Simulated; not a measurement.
**The perfect armchair germanene nanoribbon (N = 5, H edges)**

What gap, if any, does the armchair germanene nanoribbon (N = 5, H edges) have, and how does it change under strain?

Method: DFT PBE, plane waves, PAW; relaxation of a wire's period, in the first sound run; inputs show where later runs differ.

### Step 1. The starting structure

The cell holds 14 atoms: 10 Ge and 4 H. Cell: a = 17.791 Å, b = 7.670 Å, c = 7.080 Å, α = 90.0°, β = 90.0°, γ = 90.0°. Vacuum lies along a and b. The structure's axis is c.

As a file:

```cif
data_structure
_symmetry_space_group_name_H-M 'P 1'
_symmetry_Int_Tables_number 1
_cell_length_a 17.7910
_cell_length_b 7.6700
_cell_length_c 7.0800
_cell_angle_alpha 90.000
_cell_angle_beta 90.000
_cell_angle_gamma 90.000
_cell_volume 966.12
loop_
_atom_site_label
_atom_site_type_symbol
_atom_site_fract_x
_atom_site_fract_y
_atom_site_fract_z
_atom_site_occupancy
Ge1 Ge 0.27023 0.54368 0.00000 1
Ge2 Ge 0.49999 0.54368 0.00000 1
Ge3 Ge 0.72975 0.54368 0.00000 1
Ge4 Ge 0.27023 0.45632 0.33333 1
Ge5 Ge 0.49999 0.45632 0.33333 1
Ge6 Ge 0.72975 0.45632 0.33333 1
H7 H 0.19673 0.45632 0.43997 1
H8 H 0.80325 0.45632 0.43997 1
Ge9 Ge 0.38511 0.54368 0.50000 1
Ge10 Ge 0.61487 0.54368 0.50000 1
Ge11 Ge 0.38511 0.45632 0.83333 1
Ge12 Ge 0.61487 0.45632 0.83333 1
H13 H 0.19673 0.54368 0.89336 1
H14 H 0.80325 0.54368 0.89336 1
```

### Step 2. Relaxing the period

Band widths follow the bond lengths, so the wire is relaxed first. The atoms and the third cell vector are free; the box across stays fixed as vacuum. A Fermi-Dirac smearing is set since the result may be a metal. The pressure printed is a third of the stress's trace over the whole box, vacuum included; only the stress along the axis is relaxed.

Input file input.yaml:

```yaml
crystal:
  lattice:
    - [17.791, 0.0, 0.0]
    - [0.0, 7.67, 0.0]
    - [0.0, 0.0, 7.08]
  atoms:
    - { symbol: Ge, position: [0.270232048, 0.543676662, 0.0] }
    - { symbol: Ge, position: [0.499990909, 0.543676662, 0.0] }
    - { symbol: Ge, position: [0.729749771, 0.543676662, 0.0] }
    - { symbol: Ge, position: [0.270232048, 0.456323338, 0.333333333] }
    - { symbol: Ge, position: [0.499990909, 0.456323338, 0.333333333] }
    - { symbol: Ge, position: [0.729749771, 0.456323338, 0.333333333] }
    - { symbol: H, position: [0.196728683, 0.456323338, 0.439971751] }
    - { symbol: H, position: [0.803253135, 0.456323338, 0.439971751] }
    - { symbol: Ge, position: [0.385111478, 0.543676662, 0.5] }
    - { symbol: Ge, position: [0.61487034, 0.543676662, 0.5] }
    - { symbol: Ge, position: [0.385111478, 0.456323338, 0.833333333] }
    - { symbol: Ge, position: [0.61487034, 0.456323338, 0.833333333] }
    - { symbol: H, position: [0.196728683, 0.543676662, 0.893361582] }
    - { symbol: H, position: [0.803253135, 0.543676662, 0.893361582] }
kpoints:
  mp_grid: { grid: [1, 1, 12] }
scf:
  occupations: { method: fermi_dirac, width: 0.05 }
hamiltonian:
  xc: pbe
relax:
  cell: { fix: [a, b, alpha, beta, gamma] }
  max_steps: 45
  f_tol: 0.03
```

The run is started by

```sh
$ dft run input.yaml --threads 4 --pin off --max-ram 16384MiB --backend cpu --events-out ev --progress --plain --runs-dir out
```

Numbers of over 12 decimals in the logs are rounded to 6 here.

The program printed:

```text
Engine: dft, aarch64-unknown-linux-gnu
Pseudopotentials: kind: paw
Pseudopotential: Ge, paw, valence charge 14, recommended cutoff 420 eV (normal), Ge.paw
Pseudopotential: H, paw, valence charge 1, recommended cutoff 420 eV (normal), H.paw
Functional definition: PBE
  parameter kappa = 0.804
  parameter beta = 0.066725
  exchange = pbe_x(kappa = kappa, mu = beta*pi^2/3)
  correlation = pbe_c(beta = beta)
Crystal: 14 atoms, lattice volume = 966.115 Å³
Basis set: ecut = 420 eV, 18837 PW (Γ), exchange–correlation on 240×108×96 points (8 copies of the dense FFT grid, shifted against one another)
Bands: 87, of which v1, the nominal top of the filled ones, is band 72 counted from 1 (71 counted from 0)
Symmetry: 4 space group operations
Space group: P2/m (ITA 10), of the structure as read, at distance tolerance 9.9e-5 Å
k-points: 7 of 12
Non-local potential: Ge, projectors of the file, l = 0: 2, l = 1: 2, l = 2: 3, l = 3: 1
Non-local potential: H, projectors of the file, l = 0: 2, l = 1: 1
PAW form: soft (Blöchl's): semilocal exchange-correlation on the pseudo side does not see the compensation charge
PAW one-centre angular grid: Ge, 590 points (default); XC on 64 Gauss nodes
PAW one-centre angular grid: H, 110 points (default); XC on 64 Gauss nodes
Initial density: superposition of atomic densities (neutral atoms: chi_scale 0, normalization atom), corrected by the library's trained network
Initial wavefunctions: pseudopotential atomic-orbital guess
Functional: x = pbe(κ = 0.804, μ = 0.219515), c = pbe(β = 0.066725)
SCF iter   1: F=—  HF=-43006.155395 eV  |F-HF|=—  |Δ(HF+E_count)|=         —  Δρ=1.68e-3  dr2=7.10e-2  ethr=1.77e-3  ⟨swp⟩=6.6  Hψ=2335  notcnv=0  defer=5
preconditioner: auto → LDOS  [metal: Δε(μ)=0.008 eV  Ē_g=7.555 eV  σ=0.050 eV  W_gap=0.04  n_scr=138 (ndim 8)  ℏωp=7.9 eV  f_vac=0.628  D(μ)=1.75/eV (n_scr^D=2)  β→1.0]
SCF iter   2: F=—  HF=-43006.176820 eV  |F-HF|=—  |Δ(HF+E_count)|=   2.14e-2  Δρ=1.15e-3  dr2=3.52e-2  ethr=4.93e-5  ⟨swp⟩=3.0  Hψ=1310  notcnv=0  defer=42
SCF iter   3: F=—  HF=-43006.166937 eV  |F-HF|=—  |Δ(HF+E_count)|=   9.88e-3  Δρ=4.21e-4  dr2=7.07e-3  ethr=2.44e-5  ⟨swp⟩=2.7  Hψ=1143  notcnv=0  defer=42
SCF iter   4: F=—  HF=-43006.165507 eV  |F-HF|=—  |Δ(HF+E_count)|=   1.43e-3  Δρ=1.11e-4  dr2=5.38e-4  ethr=4.91e-6  ⟨swp⟩=2.0  Hψ=674  notcnv=0  defer=42
SCF iter   5: F=—  HF=-43006.165445 eV  |F-HF|=—  |Δ(HF+E_count)|=   6.17e-5  Δρ=3.12e-5  dr2=1.55e-5  ethr=3.74e-7  ⟨swp⟩=2.0  Hψ=690  notcnv=0  defer=42
SCF iter   6: F=—  HF=-43006.165430 eV  |F-HF|=—  |Δ(HF+E_count)|=   1.51e-5  Δρ=1.21e-5  dr2=1.07e-6  ethr=1.08e-8  ⟨swp⟩=2.0  Hψ=1102  notcnv=0  defer=42
SCF iter   7: F=—  HF=-43006.165433 eV  |F-HF|=—  |Δ(HF+E_count)|=   2.48e-6  Δρ=3.93e-6  dr2=1.45e-7  ethr=7.42e-10  ⟨swp⟩=2.0  Hψ=1072  notcnv=0  defer=42
SCF iter   8: F=-43006.165433 eV  HF=-43006.165433 eV  |F-HF|=1.96e-8  |Δ(HF+E_count)|=   2.30e-7  Δρ=1.05e-6  dr2=1.15e-8  ethr=6.94e-11  ⟨swp⟩=4.0  Hψ=1803  notcnv=0
SCF 1 converged in 8 iterations: F = -43006.165433 eV  dr2 = 1.15e-8
  greatest PAW one-centre occupation: 0.998 electrons in one spin orbital (limit 2), on the Ge atom at site 3 (counted from 0), in its partial waves of l = 2
relax step   1: F+E_penalty+E_count = -43006.16543298 eV  Δ(F+E_penalty+E_count) = +0.000e0 eV  max|allowed force component| = 1.231e0 eV/Å  Δτ_max = 0.0000 Å  P = -0.381 GPa  Ω = 966.115 Å³  fix = [a, b, alpha, beta, gamma]  reactions: a -0.492, b +0.265 GPa; alpha -0.142 GPa/rad  (8 SCF iters, dr2 threshold 1.00e-7 eV, accepted)
Crystal: 14 atoms, lattice volume = 954.633 Å³
Basis set: ecut = 420 eV, 18653 PW (Γ), exchange–correlation on 240×108×96 points (8 copies of the dense FFT grid, shifted against one another)
Initial density: handed on by an earlier stage of this run
Initial wavefunctions: those handed on with the density
iter 1 solved again at ethr=2.73e-4 eV; its pass at ethr=3.10e-3 eV (dr2=3.93e-1 eV) is discarded
SCF iter   1: F=—  HF=-43006.662898 eV  |F-HF|=—  |Δ(HF+E_count)|=         —  Δρ=8.08e-3  dr2=3.95e-1  ethr=2.73e-4  ⟨swp⟩=3.6  Hψ=3009  notcnv=0
preconditioner: auto → LDOS  [metal: Δε(μ)=0.031 eV  Ē_g=7.713 eV  σ=0.050 eV  W_gap=0.15  n_scr=130 (ndim 8)  ℏωp=8.0 eV  f_vac=0.630  D(μ)=1.69/eV (n_scr^D=2)  β→1.0]
SCF iter   2: F=—  HF=-43006.626587 eV  |F-HF|=—  |Δ(HF+E_count)|=   3.63e-2  Δρ=1.87e-3  dr2=7.05e-2  ethr=2.73e-4  ⟨swp⟩=4.7  Hψ=1100  notcnv=0  defer=1
SCF iter   3: F=—  HF=-43006.611822 eV  |F-HF|=—  |Δ(HF+E_count)|=   1.48e-2  Δρ=9.75e-4  dr2=2.92e-2  ethr=4.89e-5  ⟨swp⟩=3.4  Hψ=1324  notcnv=0  defer=9
SCF iter   4: F=—  HF=-43006.604323 eV  |F-HF|=—  |Δ(HF+E_count)|=   7.50e-3  Δρ=2.73e-4  dr2=1.85e-3  ethr=2.03e-5  ⟨swp⟩=2.7  Hψ=850  notcnv=0  defer=11
SCF iter   5: F=—  HF=-43006.603849 eV  |F-HF|=—  |Δ(HF+E_count)|=   4.74e-4  Δρ=7.31e-5  dr2=1.62e-4  ethr=1.29e-6  ⟨swp⟩=2.0  Hψ=770  notcnv=0  defer=11
SCF iter   6: F=—  HF=-43006.603724 eV  |F-HF|=—  |Δ(HF+E_count)|=   1.26e-4  Δρ=2.59e-5  dr2=7.52e-6  ethr=1.13e-7  ⟨swp⟩=2.4  Hψ=879  notcnv=0  defer=17
SCF iter   7: F=-43006.603730 eV  HF=-43006.603730 eV  |F-HF|=1.96e-8  |Δ(HF+E_count)|=   6.52e-6  Δρ=8.86e-6  dr2=1.05e-6  ethr=9.72e-10  ⟨swp⟩=4.3  Hψ=2138  notcnv=0
SCF 2 converged in 7 iterations: F = -43006.603730 eV  dr2 = 1.05e-6
  greatest PAW one-centre occupation: 0.998 electrons in one spin orbital (limit 2), on the Ge atom at site 5 (counted from 0), in its partial waves of l = 2
relax step   2: F+E_penalty+E_count = -43006.60373013 eV  Δ(F+E_penalty+E_count) = -4.383e-1 eV  max|allowed force component| = 2.823e-1 eV/Å  Δτ_max = 0.1931 Å  P = +0.110 GPa  Ω = 954.633 Å³  energy of the carried Pulay correction = +1.054e-3 eV  fix = [a, b, alpha, beta, gamma]  reactions: a +0.070, b +0.164 GPa; alpha +0.045 GPa/rad  (7 SCF iters, dr2 threshold 1.40e-6 eV, accepted)
Crystal: 14 atoms, lattice volume = 956.702 Å³
Basis set: ecut = 420 eV, 18693 PW (Γ), exchange–correlation on 240×108×96 points (8 copies of the dense FFT grid, shifted against one another)
iter 1 solved again at ethr=4.23e-5 eV; its pass at ethr=3.10e-3 eV (dr2=6.10e-2 eV) is discarded
SCF iter   1: F=—  HF=-43006.667592 eV  |F-HF|=—  |Δ(HF+E_count)|=         —  Δρ=3.05e-3  dr2=6.12e-2  ethr=4.23e-5  ⟨swp⟩=3.3  Hψ=2461  notcnv=0  defer=1
preconditioner: auto → LDOS  [metal: Δε(μ)=0.043 eV  Ē_g=7.664 eV  σ=0.050 eV  W_gap=0.21  n_scr=130 (ndim 8)  ℏωp=8.0 eV  f_vac=0.631  D(μ)=1.65/eV (n_scr^D=2)  β→1.0]
SCF iter   2: F=—  HF=-43006.657187 eV  |F-HF|=—  |Δ(HF+E_count)|=   1.04e-2  Δρ=7.03e-4  dr2=1.14e-2  ethr=4.23e-5  ⟨swp⟩=3.1  Hψ=891  notcnv=0
SCF iter   3: F=—  HF=-43006.655610 eV  |F-HF|=—  |Δ(HF+E_count)|=   1.58e-3  Δρ=3.62e-4  dr2=8.55e-3  ethr=7.95e-6  ⟨swp⟩=3.3  Hψ=1040  notcnv=0
SCF iter   4: F=—  HF=-43006.654118 eV  |F-HF|=—  |Δ(HF+E_count)|=   1.49e-3  Δρ=1.04e-4  dr2=2.34e-4  ethr=5.94e-6  ⟨swp⟩=2.0  Hψ=692  notcnv=0
SCF iter   5: F=—  HF=-43006.653909 eV  |F-HF|=—  |Δ(HF+E_count)|=   2.09e-4  Δρ=3.00e-5  dr2=2.37e-5  ethr=1.62e-7  ⟨swp⟩=3.0  Hψ=1152  notcnv=0
SCF iter   6: F=-43006.653908 eV  HF=-43006.653907 eV  |F-HF|=5.58e-7  |Δ(HF+E_count)|=   1.80e-6  Δρ=8.20e-6  dr2=7.25e-7  ethr=9.72e-10  ⟨swp⟩=3.0  Hψ=2425  notcnv=0
SCF 3 converged in 6 iterations: F = -43006.653908 eV  dr2 = 7.25e-7
relax step   3: F+E_penalty+E_count = -43006.65390796 eV  Δ(F+E_penalty+E_count) = -5.018e-2 eV  max|allowed force component| = 1.245e-1 eV/Å  Δτ_max = 0.1014 Å  P = +0.054 GPa  Ω = 956.702 Å³  energy of the carried Pulay correction = +8.629e-4 eV  fix = [a, b, alpha, beta, gamma]  reactions: a -0.073, b +0.214 GPa; alpha +0.017 GPa/rad  (6 SCF iters, dr2 threshold 1.40e-6 eV, accepted)
[...]
relax step   4: F+E_penalty+E_count = -43006.66952282 eV  Δ(F+E_penalty+E_count) = -1.561e-2 eV  max|allowed force component| = 8.724e-2 eV/Å  Δτ_max = 0.1558 Å  P = +0.041 GPa  Ω = 959.450 Å³  energy of the carried Pulay correction = +6.101e-4 eV  fix = [a, b, alpha, beta, gamma]  reactions: a +0.016, b +0.239 GPa; alpha +0.022 GPa/rad  (7 SCF iters, dr2 threshold 9.69e-7 eV, accepted)
[...]
relax step   5: F+E_penalty+E_count = -43006.67489323 eV  Δ(F+E_penalty+E_count) = -5.370e-3 eV  max|allowed force component| = 4.771e-2 eV/Å  Δτ_max = 0.0456 Å  P = +0.074 GPa  Ω = 957.185 Å³  energy of the carried Pulay correction = +8.183e-4 eV  fix = [a, b, alpha, beta, gamma]  reactions: a -0.015, b +0.248 GPa; alpha -0.021 GPa/rad  (6 SCF iters, dr2 threshold 4.76e-7 eV, accepted)
[...]
relax step   6: F+E_penalty+E_count = -43006.67610556 eV  Δ(F+E_penalty+E_count) = -1.212e-3 eV  max|allowed force component| = 1.774e-2 eV/Å  Δτ_max = 0.0132 Å  P = +0.077 GPa  Ω = 957.137 Å³  energy of the carried Pulay correction = +8.228e-4 eV  fix = [a, b, alpha, beta, gamma]  reactions: a +0.000, b +0.252 GPa; alpha -0.009 GPa/rad  (6 SCF iters, dr2 threshold 1.42e-7 eV, accepted)
Initial wavefunctions: pseudopotential atomic-orbital guess (no wavefunctions were taken with the density)
iter 1 solved again at ethr=2.93e-7 eV; its pass at ethr=3.10e-3 eV (dr2=4.22e-4 eV) is discarded
SCF iter   1: F=—  HF=-43006.675448 eV  |F-HF|=—  |Δ(HF+E_count)|=         —  Δρ=8.64e-6  dr2=1.44e-7  ethr=2.93e-7  ⟨swp⟩=3.6  Hψ=3810  notcnv=0
eigensolver tolerance schedule: the retry pair's looser diagonalisation over-reported the residual by 2928.15 of it (diagonalisation noise at 0.38 of the residual, at the tolerance the schedule requests for it); recorded, not acted on — ethr = c·dr2/N_el stays at c = 1.0e-1
preconditioner: auto → LDOS  [metal: Δε(μ)=0.049 eV  Ē_g=7.684 eV  σ=0.050 eV  W_gap=0.24  n_scr=130 (ndim 8)  ℏωp=8.0 eV  f_vac=0.630  D(μ)=1.64/eV (n_scr^D=2)  β→1.0]
SCF iter   2: F=—  HF=-43006.675338 eV  |F-HF|=—  |Δ(HF+E_count)|=   1.10e-4  Δρ=2.61e-6  dr2=1.38e-7  ethr=1.00e-10  ⟨swp⟩=3.0  Hψ=1547  notcnv=0
SCF iter   3: F=—  HF=-43006.675338 eV  |F-HF|=—  |Δ(HF+E_count)|=   3.07e-8  Δρ=1.15e-6  dr2=4.17e-8  ethr=9.56e-11  ⟨swp⟩=2.0  Hψ=1114  notcnv=0
SCF iter   4: F=—  HF=-43006.675338 eV  |F-HF|=—  |Δ(HF+E_count)|=   5.01e-9  Δρ=3.80e-7  dr2=2.78e-9  ethr=2.90e-11  ⟨swp⟩=2.0  Hψ=694  notcnv=0
SCF iter   5: F=—  HF=-43006.675338 eV  |F-HF|=—  |Δ(HF+E_count)|=  6.26e-10  Δρ=1.40e-7  dr2=9.19e-10  ethr=1.93e-12  ⟨swp⟩=2.0  Hψ=1110  notcnv=0
SCF iter   6: F=-43006.675338 eV  HF=-43006.675338 eV  |F-HF|=7.28e-12  |Δ(HF+E_count)|=  1.24e-10  Δρ=4.56e-8  dr2=4.11e-11  ethr=1.00e-12  ⟨swp⟩=3.0  Hψ=1960  notcnv=0
SCF 7 converged in 6 iterations: F = -43006.675338 eV  dr2 = 4.11e-11
relax step   7: F+E_penalty+E_count = -43006.67533826 eV  Δ(F+E_penalty+E_count) = +7.673e-4 eV  max|allowed force component| = 1.779e-2 eV/Å  Δτ_max = 0.0000 Å  P = +0.077 GPa  Ω = 957.137 Å³  fix = [a, b, alpha, beta, gamma]  reactions: a -0.001, b +0.252 GPa; alpha -0.009 GPa/rad  stress off target by 2.13e-2 GPa on what of the cell is left free  SCF on the basis re-selected at this cell (its energy is not comparable with the rows above)  (6 SCF iters)
basis re-selected at this cell: Δ(F+E_penalty+E_count) = +7.673e-4 eV, ΔP = -0.001 GPa vs the last step (what re-selecting the basis moved, of the pressure what is left beyond the Pulay correction that the steps carried, after the strain that the cell walked since its last selection, with what the two solves' SCF thresholds leave and, on support functions, any second-order correction that the steps lacked; it is no m [...]
SCF converged after 6 iterations
Free energy (F): -43006.675338 eV
Harris-Foulkes:  -43006.675338 eV  (|F-HF|=7.28e-12)
Internal energy: -43006.663213 eV  (E = F + TS)
E sigma→0 (E₀):  -43006.669276 eV
Entropy (-TS):   -0.012125 eV (-0.866 meV/atom)
Fermi energy:    -1.360999 eV
--- Per-component energies (eV) ---
  E_band       = -2846.282764
  E_kinetic    = 1153.076459
  E_local      = -59202.843410  (includes V_loc(G=0)·N_el)
  E_nonlocal   = 4181.530069
  E_hartree    = 27406.205081
  E_xc         = -781.453016
  E_vxc        = -677.642960  (∫ρ·V_xc dr)
  E_paw        = -20190.136974  (= ΣΔE_a)
  E_vpaw       = -3112.810663  (= ΣTr[D̂ρ^β])
  E_aug_tail   = -0.001708  (compensation charges beyond the density's cutoff)
  E_ewald      = 4426.960285
  E_smearing   = -0.012125  (= −TS)
  E_closure    = -0.000000  (closes the sum)
  Σ components = -43006.675338   (vs F -43006.675338, Δ=0.00e0)
--- Forces (eV/Å), atoms counted from 1 ---
  atom   1  Ge     0.01146168    -0.01270165     0.01779302
  atom   2  Ge     0.00000000     0.01291669     0.00584225
  atom   3  Ge    -0.01146168    -0.01270165     0.01779302
  atom   4  Ge     0.01146168     0.01270165    -0.01779302
  atom   5  Ge    -0.00000000    -0.01291669    -0.00584225
  atom   6  Ge    -0.01146168     0.01270165    -0.01779302
  atom   7  H     -0.00702933     0.00504341     0.00547007
  atom   8  H      0.00702933     0.00504341     0.00547007
  atom   9  Ge    -0.00273322     0.00712774    -0.00033871
  atom  10  Ge     0.00273322     0.00712774    -0.00033871
  atom  11  Ge    -0.00273322    -0.00712774     0.00033871
  atom  12  Ge     0.00273322    -0.00712774     0.00033871
  atom  13  H     -0.00702933    -0.00504341    -0.00547007
  atom  14  H      0.00702933    -0.00504341    -0.00547007
  max |Σ_I F_I| component: 2.60e-18 eV/Å
--- Stress (GPa, compression-positive) ---
       -0.000800       0.000000      -0.000000
        0.000000       0.251656       0.009304
       -0.000000       0.009304      -0.021343
  P = ⅓ Tr σ = 0.0765 GPa (0.765 kbar)
--- Relaxed structure (6 steps of the walk, 6 accepted, 1 SCFs on fresh bases) ---
  F+E_penalty+E_count = -43006.67533826 eV   max|allowed force component| = 1.779e-2 eV/Å   (the final SCF, on the basis selected at the relaxed cell)
  cell:  # Å, volume = 957.1367 Å³
    - [17.791, 0, 0]
    - [0, 7.67, 0]
    - [0, 0, 7.014202]
  atoms:
    - { symbol: Ge, position: [0.277036, 0.546344, 0.00574743] }
    - { symbol: Ge, position: [0.5, 0.540921, -0.000961721] }
    - { symbol: Ge, position: [0.722964, 0.546344, 0.00574743] }
    - { symbol: Ge, position: [0.277036, 0.453656, 0.327586] }
    - { symbol: Ge, position: [0.5, 0.459079, 0.334295] }
    - { symbol: Ge, position: [0.722964, 0.453656, 0.327586] }
    - { symbol: H, position: [0.202915, 0.503377, 0.434044] }
    - { symbol: H, position: [0.797085, 0.503377, 0.434044] }
    - { symbol: Ge, position: [0.386650, 0.546215, 0.500633] }
    - { symbol: Ge, position: [0.613350, 0.546215, 0.500633] }
    - { symbol: Ge, position: [0.386650, 0.453785, 0.832701] }
    - { symbol: Ge, position: [0.613350, 0.453785, 0.832701] }
    - { symbol: H, position: [0.202915, 0.496623, 0.899289] }
    - { symbol: H, position: [0.797085, 0.496623, 0.899289] }
```

Wall time 65 s (4 threads of Arm Neoverse V1, shared host); peak memory 2.1 GiB; 4 min of CPU time.

The steps of the relaxation:

| step | energy less that of the first step (eV) | largest force component (eV/Å) | pressure (GPa) | volume (Å³) |
| --- | --- | --- | --- | --- |
| 1 | 0.0000 | 1.2311 | -0.38 | 966.12 |
| 2 | -0.4383 | 0.2823 | 0.11 | 954.63 |
| 3 | -0.4885 | 0.1245 | 0.05 | 956.70 |
| 4 | -0.5041 | 0.0872 | 0.04 | 959.45 |
| 5 | -0.5095 | 0.0477 | 0.07 | 957.19 |
| 6 | -0.5107 | 0.0177 | 0.08 | 957.14 |
| 7* | -0.5099 | 0.0178 | 0.08 | 957.14 |

Relaxation steps marked * repeat the geometry before them on a plane-wave basis chosen anew for their cell, so energy and pressure can jump there.

The run keeps the 4 symmetry operations that it works with, so distortions that break them were not tested.

| cell as run | before | after | change |
| --- | --- | --- | --- |
| c (Å) | 7.080 | 7.014 | -0.9 % |

The atoms that moved most (Å, along periodic axes as changes of fractional coordinates times the final cell, across vacuum about the mean position):

| atom | dx | dy | dz | length |
| --- | --- | --- | --- | --- |
| H13 | 0.110 | -0.361 | 0.042 | 0.380 |
| H7 | 0.110 | 0.361 | -0.042 | 0.380 |
| H14 | -0.110 | -0.361 | 0.042 | 0.380 |
| H8 | -0.110 | 0.361 | -0.042 | 0.380 |
| Ge3 | -0.121 | 0.020 | 0.040 | 0.129 |
| Ge6 | -0.121 | -0.020 | -0.040 | 0.129 |
| Ge1 | 0.121 | 0.020 | 0.040 | 0.129 |
| Ge4 | 0.121 | -0.020 | -0.040 | 0.129 |

Numbers from this step:

```
energy at zero smearing    : -43006.6693 eV
cell length along the wire : 7.014 Å
```

The cell's length comes to 7.014 Å with spin left out.

[end of part 1 of 3]

[Logs are printed without paths, hosts, clocks, repeated set-up lines and the standing remarks that a program may print on its own settings, such as how far it seeks lower states.]

[Hosts, paths, dates, database ids (printed as entryN), source tags and the programs' standing remarks are cut or masked in the printed files.]
